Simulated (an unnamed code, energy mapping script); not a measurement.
# GdP in the rock-salt structure: exchange couplings from total energies, part 2 of 3

Aim: the exchange couplings of GdP in the rock-salt structure from the energies of a few collinear orders, and the ordering temperature that they give.

r²SCAN with U = 3.9 eV on Gd f, ortho-atomic projectors; plane waves, U on orthogonalised atomic orbitals unless named otherwise, collinear spin, no spin–orbit coupling.

So far. Step 4 (Order 1: parallel, cell A of 4 atoms): The run ends ferromagnetic.

### Step 5. Compensated +− start in cell A (4 atoms)

This order reverses 6 of the 12 neighbours at 4.06 Å, 6 of the 6 neighbours at 5.74 Å and 12 of the 24 neighbours at 7.03 Å, counted for an average magnetic atom.

Input file input.yaml:

```yaml
crystal:
  lattice:
    - [0.0, -2.871318687, -2.871318687]
    - [-2.871318687, 0.0, -2.871318687]
    - [2.871318687, 2.871318687, -5.742637374]
  atoms:
    - { symbol: Gd, position: [0.5, 0.5, 0.5], spin: 7.0 }
    - { symbol: Gd, position: [0.0, 0.0, 0.0], spin: -7.0 }
    - { symbol: P, position: [0.75, 0.75, 0.75] }
    - { symbol: P, position: [0.25, 0.25, 0.25] }
magnetization:
  spin_polarized: true
kpoints:
  mp_grid: { grid: [11, 11, 11] }
hamiltonian:
  xc: r2scan
  hubbard:
    sites:
      - { species: Gd, l: f, u_eff: 3.9 }
      - { site: 0, l: f, u_eff: 3.9, starting_ns: [{ spin: up, occupation_matrix: gd1_major }, { spin: down, occupation_matrix: gd1_minor }] }
      - { site: 1, l: f, u_eff: 3.9, starting_ns: [{ spin: up, occupation_matrix: gd1_minor }, { spin: down, occupation_matrix: gd1_major }] }
    projectors: ortho-atomic
    occupation_matrices:
      gd1_major:
        matrix:
          - [0.998, 0.0, 0.0, 0.0, 0.0, 0.0, 0.0]
          - [0.0, 0.998, 0.0, 0.0, 0.0, 0.0, 0.0]
          - [0.0, 0.0, 0.998, 0.0, 0.0, 0.0, 0.0]
          - [0.0, 0.0, 0.0, 0.999, 0.0, 0.0, 0.0]
          - [0.0, 0.0, 0.0, 0.0, 0.999, 0.0, 0.0]
          - [0.0, 0.0, 0.0, 0.0, 0.0, 0.998, 0.0]
          - [0.0, 0.0, 0.0, 0.0, 0.0, 0.0, 0.998]
      gd1_minor:
        matrix:
          - [0.009, 0.0, 0.0, 0.0, 0.0, 0.0, 0.0]
          - [0.0, 0.005, 0.0, 0.0, 0.0, -0.003, 0.0]
          - [0.0, 0.0, 0.005, 0.0, 0.0, 0.0, 0.003]
          - [0.0, 0.0, 0.0, 0.003, 0.0, 0.0, 0.0]
          - [0.0, 0.0, 0.0, 0.0, 0.001, 0.0, 0.0]
          - [0.0, -0.003, 0.0, 0.0, 0.0, 0.007, 0.0]
          - [0.0, 0.0, 0.003, 0.0, 0.0, 0.0, 0.007]
scf:
  occupations: { method: fermi_dirac, width: 0.12 }
output:
  eigenvalues: true
  write_density: true
  write_potential: true
  elf: true
  volumetric_format: npy
```

The run is started by

```
dft run input.yaml --threads 4 --pin off --max-ram 8192MiB --backend cpu --events-out ev --progress --plain --runs-dir out
```

Numbers of over 12 decimals in the logs are rounded to 6 here.

The program printed:

```text
[...]
Crystal: 4 atoms, lattice volume = 94.690 Å³
Basis set: ecut = 500 eV, 2437 PW (Γ), exchange–correlation on 120×120×216 points (64 copies of the dense FFT grid, shifted against one another)
Bands: 36, of which v1, the nominal top of the filled ones, is band 23 counted from 1 (22 counted from 0)
Symmetry: 4 space group operations
k-points: 366 of 1331
[...]
Starting moments: Σ|m| = 14 μB on 2 of 4 sites
[...]
SCF iter   1: F=—  HF=-20217.428328 eV  |F-HF|=—  |Δ(HF+E_count)|=         —  Δρ=4.21e-2 (↑4.21e-2 ↓4.21e-2)  dr2=1.99e0  dr2_τ=4.60e-2  dr2_m=1.05e0  M=0.000 μB ∫|m|=14.329 μB  β_m=1.00  ethr=3.10e-3  ⟨swp⟩=5.4  Hψ=56325  notcnv=0  defer=34
[...]
SCF iter  16: F=-20217.741695 eV  HF=-20217.741695 eV  |F-HF|=9.71e-10  |Δ(HF+E_count)|=   3.00e-8  Δρ=3.89e-7 (↑3.89e-7 ↓3.89e-7)  dr2=2.65e-10  dr2_τ=1.27e-11  dr2_m=2.29e-11  M=0.000 μB ∫|m|=14.515 μB  ethr=2.37e-12  ⟨swp⟩=4.0  Hψ=40597  notcnv=0
SCF 1 converged in 16 iterations: F = -20217.741695 eV  dr2 = 2.65e-10
[...]
SCF converged after 16 iterations
Magnetization: 0.0000 μB (23.0000 up, 23.0000 down)
Absolute magnetization: 14.5170 μB (∫|ρ↑−ρ↓|, with the PAW one-centre terms)
[...]
Per-site moments (μB) at R_I (Å): [(7.056379, 1.184419), (-7.056379, 1.184419), (-2.3388787427200235e-16, 1.184419), (-1.7667128432771988e-16, 1.184419)]
Free energy (F): -20217.741695 eV
[...]
Internal energy: -20217.724009 eV  (E = F + TS)
E sigma→0 (E₀):  -20217.732852 eV
Entropy (-TS):   -0.017686 eV (-4.421 meV/atom)
Fermi energy:    11.004102 eV
[...]
--- Specified on-site occupations, and those of the state reported ---
  electrons in the specified blocks: 14.0500 specified, 14.0463 found
[...]
--- Band table (eV; the first three rows and the last of 732) ---
  k-point 0 ↑: bands = [... 19 lower, 8.7745, 11.2654, 11.2764, 11.2764, 12.6625, 12.6625, 12.6768, 13.4563, ... 9 higher]
  k-point 1 ↑: bands = [... 19 lower, 8.8023, 11.0759, 11.1473, 11.1473, 12.7105, 12.7105, 12.7514, 13.5970, ... 9 higher]
  k-point 2 ↑: bands = [... 19 lower, 8.8850, 10.6279, 10.8471, 10.8471, 12.8256, 12.8256, 12.8832, 13.9464, ... 9 higher]
  k-point 365 ↓: bands = [... 19 lower, 8.8921, 8.9893, 9.2237, 9.4419, 12.6154, 13.4731, 14.8230, 14.8496, ... 9 higher]
Occupation matrices written to <dir>
```

Wall time 76 s (4 threads of Arm Neoverse V1, shared host); peak memory 2.6 GiB; 5 min of CPU time.

Spin moment in the sphere by atom:

```csv
atom,spin moment in the sphere (μB)
Gd1,7.06
Gd2,-7.06
P3,0.00
P4,0.00
```

The run ends antiferromagnetic, 7.62 meV a magnetic atom below the parallel order of its cell (energies taken at zero occupation width, not the printed F).

Spin density in the ac plane at fractional y = 0.000, with atoms of Gd within 0.2 Å of it.

Ten even steps from '_' (-14 e/Å³) to '@' (0 e/Å³), each cell a mean:
```
::==%%@@@@@@@@@@@@@@@@@@%%++
**##@@@@@@@@@@@@@@@@@@@@@@%%
@@@@@@@@@@@@@@@@@@@@@@@@@@@@
@@@@@@@@@@@@@@@@@@@@@@@@@@@@
@@@@@@@@@@@@@@@@@@@@@@@@@@@@
@@@@@@@@@@@@@@@@@@@@@@@@@@@@
@@@@@@@@@@@@@@@@@@@@@@@@@@@@
@@@@@@@@@@@@@@@@@@@@@@@@@@@@
@@@@@@@@@@@@@@@@@@@@@@@@@@@@
@@@@@@@@@@@@@@@@@@@@@@@@@@@@
@@@@@@@@@@@@@@@@@@@@@@@@@@@@
@@@@@@@@@@@@@@@@@@@@@@@@@@@@
@@@@@@@@@@@@@@@@@@@@@@@@@@@@
@@@@@@@@@@@@@@@@@@@@@@@@@@@@
@@@@@@@@@@@@@@@@@@@@@@@@@@@@
@@@@@@@@@@@@@@@@@@@@@@@@@@@@
@@@@@@@@@@@@@@@@@@@@@@@@@@@@
@@@@@@@@@@@@@@@@@@@@@@@@@@@@
@@@@@@@@@@@@@@@@@@@@@@@@@@@@
@@@@@@@@@@@@@@@@@@@@@@@@@@@@
@@@@@@@@@@@@@@@@@@@@@@@@@@@@
%%@@@@@@@@@@@@@@@@@@@@@@@@%%
==##@@@@@@@@@@@@@@@@@@@@##==
__==%%@@@@@@@@@@@@@@@@@@**::
```
Columns run along a (4.1 Å), rows up along c (7.0 Å). Atoms in or near the plane, at fractional coordinates: Gd at (0.00, 0.00).

ELF in the ac plane at fractional y = 0.000, with atoms of Gd within 0.2 Å of it. It is the smooth field of the valence electrons, not physical close to the nuclei.

Ten even steps from '_' (0.05) to '@' (0.84), each cell a mean:
```
++##@@%%::__..::..__::**@@%%
@@@@@@##::__--++==::__--%%@@
%%%%##==..::**%%%%##--..--**
--==--....==%%@@@@@@##==..::
________::**@@@@@@@@@@%%==..
..______==##@@@@@@@@@@@@##==
--..__..++##@@@@@@@@@@@@@@##
==..__..==##@@@@@@@@@@@@@@##
==..____::==##%%@@@@@@@@%%##
--..______::==**##%%%%%%##++
..__________..--==++++++==--
..................::::::::..
..::========--::..__________
--++**######**==::..______..
++##%%@@@@@@%%%%++--..____::
**%%@@@@@@@@@@@@##++::____::
++%%@@@@@@@@@@@@%%##--..__..
--**@@@@@@@@@@@@@@##--______
__--##@@@@@@@@@@%%**..______
....--##@@@@@@@@##==..__..::
##==..::**%%%%%%++....==##%%
@@%%++..::++****::..--##@@@@
##@@%%==____::::____==%%@@##
::##@@##..____..____==%%@@++
```
Columns run along a (4.1 Å), rows up along c (7.0 Å). Atoms in or near the plane, at fractional coordinates: Gd at (0.00, 0.00).

### Step 6. Run 3 (parallel; cell B, 4 atoms)

A new cell needs its own zero of energy.

This run holds the same structure in another cell (c 7.033 → 5.743 Å, α 73.2 → 90.0°, β 73.2 → 90.0°, γ 60.0 → 90.0°).

input.yaml, as its differences from that of step 5:

```diff
@@ -3,9 +3,9 @@
     - [0.0, -2.871318687, -2.871318687]
-    - [-2.871318687, 0.0, -2.871318687]
-    - [2.871318687, 2.871318687, -5.742637374]
+    - [0.0, 2.871318687, -2.871318687]
+    - [5.742637374, 0.0, 0.0]
   atoms:
     - { symbol: Gd, position: [0.5, 0.5, 0.5], spin: 7.0 }
-    - { symbol: Gd, position: [0.0, 0.0, 0.0], spin: -7.0 }
-    - { symbol: P, position: [0.75, 0.75, 0.75] }
-    - { symbol: P, position: [0.25, 0.25, 0.25] }
+    - { symbol: Gd, position: [0.0, 0.0, 0.0], spin: 7.0 }
+    - { symbol: P, position: [0.5, 0.5, 0.0] }
+    - { symbol: P, position: [0.0, 0.0, 0.5] }
 magnetization:
@@ -13,3 +13,3 @@
 kpoints:
-  mp_grid: { grid: [11, 11, 11] }
+  mp_grid: { grid: [10, 10, 7] }
 hamiltonian:
@@ -20,3 +20,3 @@
       - { site: 0, l: f, u_eff: 3.9, starting_ns: [{ spin: up, occupation_matrix: gd1_major }, { spin: down, occupation_matrix: gd1_minor }] }
-      - { site: 1, l: f, u_eff: 3.9, starting_ns: [{ spin: up, occupation_matrix: gd1_minor }, { spin: down, occupation_matrix: gd1_major }] }
+      - { site: 1, l: f, u_eff: 3.9, starting_ns: [{ spin: up, occupation_matrix: gd1_major }, { spin: down, occupation_matrix: gd1_minor }] }
     projectors: ortho-atomic
@@ -45,5 +45 @@
   eigenvalues: true
-  write_density: true
-  write_potential: true
-  elf: true
-  volumetric_format: npy
```

The program printed:

```text
[...]
Crystal: 4 atoms, lattice volume = 94.690 Å³
Basis set: ecut = 500 eV, 2429 PW (Γ), exchange–correlation on 120×120×180 points (64 copies of the dense FFT grid, shifted against one another)
Bands: 36, of which v1, the nominal top of the filled ones, is band 23 counted from 1 (22 counted from 0)
Symmetry: 16 space group operations
k-points: 124 of 700
[...]
k-point 0 ↑: bands = [... 19 lower, 4.0232, 4.0332, 4.0480, 4.0480, 4.0480, 8.4669, 10.4280, 10.4470, ... 9 higher]
  k-point 1 ↑: bands = [... 19 lower, 4.0261, 4.0306, 4.0457, 4.0459, 4.0459, 8.2890, 10.4286, 10.4286, ... 9 higher]
  k-point 2 ↑: bands = [... 19 lower, 4.0236, 4.0352, 4.0393, 4.0399, 4.0399, 7.9922, 9.3645, 10.3993, ... 9 higher]
  k-point 123 ↓: bands = [... 19 lower, 14.4521, 14.9903, 14.9903, 14.9915, 14.9915, 15.0023, 15.0023, 15.0798, ... 9 higher]
Occupation matrices written to <dir>
[key lines of the parts left out:]
SCF converged after 16 iterations
Magnetization: 14.0071 μB (30.0036 up, 15.9964 down)
Free energy (F): -20217.726653 eV
Fermi energy:    11.002077 eV
```

It took 46 s on 4 threads; peak memory 1.3 GiB; 2.8 min of CPU time.

The run ends ferromagnetic. For each magnetic atom its energy differs from the parallel run of the first cell by -0.50 meV, an error that one common reference would have brought in.

### Step 7. Run 4 (compensated +−; cell B, 4 atoms)

This order reverses 8 of the 12 neighbours at 4.06 Å, 0 of the 6 neighbours at 5.74 Å and 16 of the 24 neighbours at 7.03 Å, counted for an average magnetic atom.

input.yaml, as its differences from that of step 6:

```diff
@@ -7,3 +7,3 @@
     - { symbol: Gd, position: [0.5, 0.5, 0.5], spin: 7.0 }
-    - { symbol: Gd, position: [0.0, 0.0, 0.0], spin: 7.0 }
+    - { symbol: Gd, position: [0.0, 0.0, 0.0], spin: -7.0 }
     - { symbol: P, position: [0.5, 0.5, 0.0] }
@@ -20,3 +20,3 @@
       - { site: 0, l: f, u_eff: 3.9, starting_ns: [{ spin: up, occupation_matrix: gd1_major }, { spin: down, occupation_matrix: gd1_minor }] }
-      - { site: 1, l: f, u_eff: 3.9, starting_ns: [{ spin: up, occupation_matrix: gd1_major }, { spin: down, occupation_matrix: gd1_minor }] }
+      - { site: 1, l: f, u_eff: 3.9, starting_ns: [{ spin: up, occupation_matrix: gd1_minor }, { spin: down, occupation_matrix: gd1_major }] }
     projectors: ortho-atomic
```

The program printed:

```text
[...]
Crystal: 4 atoms, lattice volume = 94.690 Å³
Basis set: ecut = 500 eV, 2429 PW (Γ), exchange–correlation on 120×120×180 points (64 copies of the dense FFT grid, shifted against one another)
Bands: 36, of which v1, the nominal top of the filled ones, is band 23 counted from 1 (22 counted from 0)
Symmetry: 8 space group operations
k-points: 124 of 700
[...]
k-point 1 ↑: bands = [... 19 lower, 10.3572, 10.5092, 10.7172, 11.0680, 11.0680, 12.6283, 13.0417, 13.0417, ... 9 higher]
  k-point 2 ↑: bands = [... 19 lower, 10.3237, 10.3237, 10.7484, 10.7484, 10.9041, 12.2783, 13.4349, 13.7877, ... 9 higher]
  k-point 123 ↓: bands = [... 19 lower, 8.7586, 8.8966, 9.0189, 9.0189, 13.3758, 13.3758, 14.7699, 14.7699, ... 9 higher]
Occupation matrices written to <dir>
[key lines of the parts left out:]
SCF converged after 16 iterations
Magnetization: -0.0000 μB (23.0000 up, 23.0000 down)
Free energy (F): -20217.726183 eV
Fermi energy:    10.999681 eV
```

It took 46 s on 4 threads; peak memory 1.4 GiB.

The run ends antiferromagnetic, 0.32 meV a magnetic atom above the parallel order of its cell (energies taken at zero occupation width, not the printed F).

### Step 8. Run 5 (parallel; cell C, 6 atoms)

The parallel order again, as the reference for this cell.

input.yaml, as its differences from that of step 7:

```diff
@@ -3,9 +3,11 @@
     - [0.0, -2.871318687, -2.871318687]
-    - [0.0, 2.871318687, -2.871318687]
-    - [5.742637374, 0.0, 0.0]
+    - [-5.742637374, 0.0, 0.0]
+    - [2.871318687, 5.742637374, -2.871318687]
   atoms:
-    - { symbol: Gd, position: [0.5, 0.5, 0.5], spin: 7.0 }
-    - { symbol: Gd, position: [0.0, 0.0, 0.0], spin: -7.0 }
-    - { symbol: P, position: [0.5, 0.5, 0.0] }
-    - { symbol: P, position: [0.0, 0.0, 0.5] }
+    - { symbol: Gd, position: [0.666666667, 0.666666667, 0.333333333], spin: 7.0 }
+    - { symbol: Gd, position: [0.333333333, 0.333333333, 0.666666667], spin: 7.0 }
+    - { symbol: Gd, position: [0.0, 0.0, 0.0], spin: 7.0 }
+    - { symbol: P, position: [0.666666667, 0.166666667, 0.333333333] }
+    - { symbol: P, position: [0.333333333, 0.833333333, 0.666666667] }
+    - { symbol: P, position: [0.0, 0.5, 0.0] }
 magnetization:
@@ -13,3 +15,3 @@
 kpoints:
-  mp_grid: { grid: [10, 10, 7] }
+  mp_grid: { grid: [10, 10, 10] }
 hamiltonian:
@@ -20,3 +22,4 @@
       - { site: 0, l: f, u_eff: 3.9, starting_ns: [{ spin: up, occupation_matrix: gd1_major }, { spin: down, occupation_matrix: gd1_minor }] }
-      - { site: 1, l: f, u_eff: 3.9, starting_ns: [{ spin: up, occupation_matrix: gd1_minor }, { spin: down, occupation_matrix: gd1_major }] }
+      - { site: 1, l: f, u_eff: 3.9, starting_ns: [{ spin: up, occupation_matrix: gd1_major }, { spin: down, occupation_matrix: gd1_minor }] }
+      - { site: 2, l: f, u_eff: 3.9, starting_ns: [{ spin: up, occupation_matrix: gd1_major }, { spin: down, occupation_matrix: gd1_minor }] }
     projectors: ortho-atomic
```

The program printed:

```text
[...]
Crystal: 6 atoms, lattice volume = 142.035 Å³
Basis set: ecut = 500 eV, 3635 PW (Γ), exchange–correlation on 120×180×216 points (64 copies of the dense FFT grid, shifted against one another)
Bands: 54, of which v1, the nominal top of the filled ones, is band 35 counted from 1 (34 counted from 0)
Symmetry: 12 space group operations
k-points: 282 of 1000
[...]
k-point 0 ↑: bands = [... 31 lower, 4.0479, 4.0479, 4.0480, 4.0880, 4.0880, 7.7559, 7.7559, 8.6645, ... 15 higher]
  k-point 1 ↑: bands = [... 31 lower, 4.0462, 4.0470, 4.0477, 4.0659, 4.1009, 7.4787, 8.1929, 8.5779, ... 15 higher]
  k-point 2 ↑: bands = [... 31 lower, 4.0412, 4.0443, 4.0454, 4.0471, 4.0933, 7.4056, 8.5219, 8.7335, ... 15 higher]
  k-point 281 ↓: bands = [... 31 lower, 14.8878, 14.9790, 14.9905, 14.9919, 14.9935, 14.9954, 14.9994, 15.0024, ... 15 higher]
Occupation matrices written to <dir>
[key lines of the parts left out:]
SCF converged after 17 iterations
Magnetization: 21.0128 μB (45.0064 up, 23.9936 down)
Free energy (F): -30326.588785 eV
Fermi energy:    10.999920 eV
```

Elapsed: 3.7 min, on 4 threads; peak memory 4.4 GiB; 14 min of CPU time.

The run ends ferromagnetic. For each magnetic atom its energy differs from the parallel run of the first cell by 0.10 meV, an error that one common reference would have brought in.

### Step 9. Run 6 (uncompensated ++−; cell C, 6 atoms)

This order reverses 6.67 of the 12 neighbours at 4.06 Å, 2.67 of the 6 neighbours at 5.74 Å and 8 of the 24 neighbours at 7.03 Å, counted for an average magnetic atom.

input.yaml, as its differences from that of step 8:

```diff
@@ -8,3 +8,3 @@
     - { symbol: Gd, position: [0.333333333, 0.333333333, 0.666666667], spin: 7.0 }
-    - { symbol: Gd, position: [0.0, 0.0, 0.0], spin: 7.0 }
+    - { symbol: Gd, position: [0.0, 0.0, 0.0], spin: -7.0 }
     - { symbol: P, position: [0.666666667, 0.166666667, 0.333333333] }
@@ -23,3 +23,3 @@
       - { site: 1, l: f, u_eff: 3.9, starting_ns: [{ spin: up, occupation_matrix: gd1_major }, { spin: down, occupation_matrix: gd1_minor }] }
-      - { site: 2, l: f, u_eff: 3.9, starting_ns: [{ spin: up, occupation_matrix: gd1_major }, { spin: down, occupation_matrix: gd1_minor }] }
+      - { site: 2, l: f, u_eff: 3.9, starting_ns: [{ spin: up, occupation_matrix: gd1_minor }, { spin: down, occupation_matrix: gd1_major }] }
     projectors: ortho-atomic
```

The program printed:

```text
[...]
Crystal: 6 atoms, lattice volume = 142.035 Å³
Basis set: ecut = 500 eV, 3635 PW (Γ), exchange–correlation on 120×180×216 points (64 copies of the dense FFT grid, shifted against one another)
Bands: 54, of which v1, the nominal top of the filled ones, is band 35 counted from 1 (34 counted from 0)
Symmetry: 4 space group operations
k-points: 282 of 1000
[...]
k-point 1 ↑: bands = [... 31 lower, 8.6485, 8.8933, 8.9974, 9.4326, 11.0338, 11.1190, 11.2225, 12.5107, ... 15 higher]
  k-point 2 ↑: bands = [... 31 lower, 8.7948, 8.9299, 9.0466, 9.7253, 10.3902, 10.6429, 10.9147, 12.0217, ... 15 higher]
  k-point 281 ↓: bands = [... 31 lower, 13.8344, 13.9153, 14.3901, 14.5637, 14.7389, 14.8645, 14.8840, 14.9650, ... 15 higher]
Occupation matrices written to <dir>
[key lines of the parts left out:]
SCF converged after 17 iterations
Magnetization: 7.0046 μB (38.0023 up, 30.9977 down)
Free energy (F): -30326.597506 eV
Fermi energy:    11.006579 eV
```

Run time: 3.7 min. Hardware: 4 threads; peak memory 4.5 GiB.

The run ends ferrimagnetic, 2.72 meV a magnetic atom below the parallel order of its cell (energies taken at zero occupation width, not the printed F).

### Step 10. Parallel start in cell D (6 atoms)

A new cell needs its own zero of energy.

This run holds the same structure in another cell (b 5.743 → 4.061 Å, c 7.033 → 9.080 Å, α 114.1 → 102.9°, β 106.8 → 102.9°).

input.yaml, as its differences from that of step 9:

```diff
@@ -2,12 +2,12 @@
   lattice:
-    - [0.0, -2.871318687, -2.871318687]
-    - [-5.742637374, 0.0, 0.0]
-    - [2.871318687, 5.742637374, -2.871318687]
+    - [0.0, 2.871318687, 2.871318687]
+    - [0.0, 2.871318687, -2.871318687]
+    - [-8.613956061, -2.871318687, 0.0]
   atoms:
+    - { symbol: Gd, position: [0.0, 0.0, 0.0], spin: 7.0 }
+    - { symbol: Gd, position: [0.333333333, 0.333333333, 0.666666667], spin: 7.0 }
     - { symbol: Gd, position: [0.666666667, 0.666666667, 0.333333333], spin: 7.0 }
-    - { symbol: Gd, position: [0.333333333, 0.333333333, 0.666666667], spin: 7.0 }
-    - { symbol: Gd, position: [0.0, 0.0, 0.0], spin: -7.0 }
-    - { symbol: P, position: [0.666666667, 0.166666667, 0.333333333] }
-    - { symbol: P, position: [0.333333333, 0.833333333, 0.666666667] }
-    - { symbol: P, position: [0.0, 0.5, 0.0] }
+    - { symbol: P, position: [0.833333333, 0.833333333, 0.666666667] }
+    - { symbol: P, position: [0.166666667, 0.166666667, 0.333333333] }
+    - { symbol: P, position: [0.5, 0.5, 0.0] }
 magnetization:
@@ -23,3 +23,3 @@
       - { site: 1, l: f, u_eff: 3.9, starting_ns: [{ spin: up, occupation_matrix: gd1_major }, { spin: down, occupation_matrix: gd1_minor }] }
-      - { site: 2, l: f, u_eff: 3.9, starting_ns: [{ spin: up, occupation_matrix: gd1_minor }, { spin: down, occupation_matrix: gd1_major }] }
+      - { site: 2, l: f, u_eff: 3.9, starting_ns: [{ spin: up, occupation_matrix: gd1_major }, { spin: down, occupation_matrix: gd1_minor }] }
     projectors: ortho-atomic
```

The program printed:

```text
[...]
Crystal: 6 atoms, lattice volume = 142.035 Å³
Basis set: ecut = 500 eV, 3679 PW (Γ), exchange–correlation on 120×120×288 points (64 copies of the dense FFT grid, shifted against one another)
Bands: 54, of which v1, the nominal top of the filled ones, is band 35 counted from 1 (34 counted from 0)
Symmetry: 24 space group operations
k-points: 171 of 1000
[...]
k-point 1 ↑: bands = [... 31 lower, 4.0301, 4.0345, 4.0474, 4.0474, 4.0474, 7.9412, 8.0235, 10.4018, ... 15 higher]
  k-point 2 ↑: bands = [... 31 lower, 4.0281, 4.0304, 4.0459, 4.0460, 4.0460, 8.0476, 8.1608, 10.4152, ... 15 higher]
  k-point 170 ↓: bands = [... 31 lower, 14.9846, 14.9846, 14.9888, 14.9888, 15.0087, 15.0087, 15.0202, 15.0203, ... 15 higher]
Occupation matrices written to <dir>
[key lines of the parts left out:]
SCF converged after 17 iterations
Magnetization: 21.0122 μB (45.0061 up, 23.9939 down)
Free energy (F): -30326.588692 eV
Fermi energy:    10.998655 eV
```

Elapsed: 2.7 min, on 4 threads; peak memory 2.9 GiB; 10 min of CPU time.

The run ends ferromagnetic. For each magnetic atom its energy differs from the parallel run of the first cell by 0.15 meV, an error that one common reference would have brought in.

[end of part 2 of 3]

[Logs and program files are shortened in this print: banners, set-up blocks, solver, clock and traceback lines can be left out without a mark of their own.]

[Logs are printed without paths, hosts, clocks, repeated set-up lines and the standing remarks that a program may print on its own settings, such as how far it seeks lower states.]

[Hosts, paths, dates, database ids (printed as entryN), source tags and the programs' standing remarks are cut or masked in the printed files.]

[Where a cell is said to come from a database of computed structures, the database is the Materials Project.]
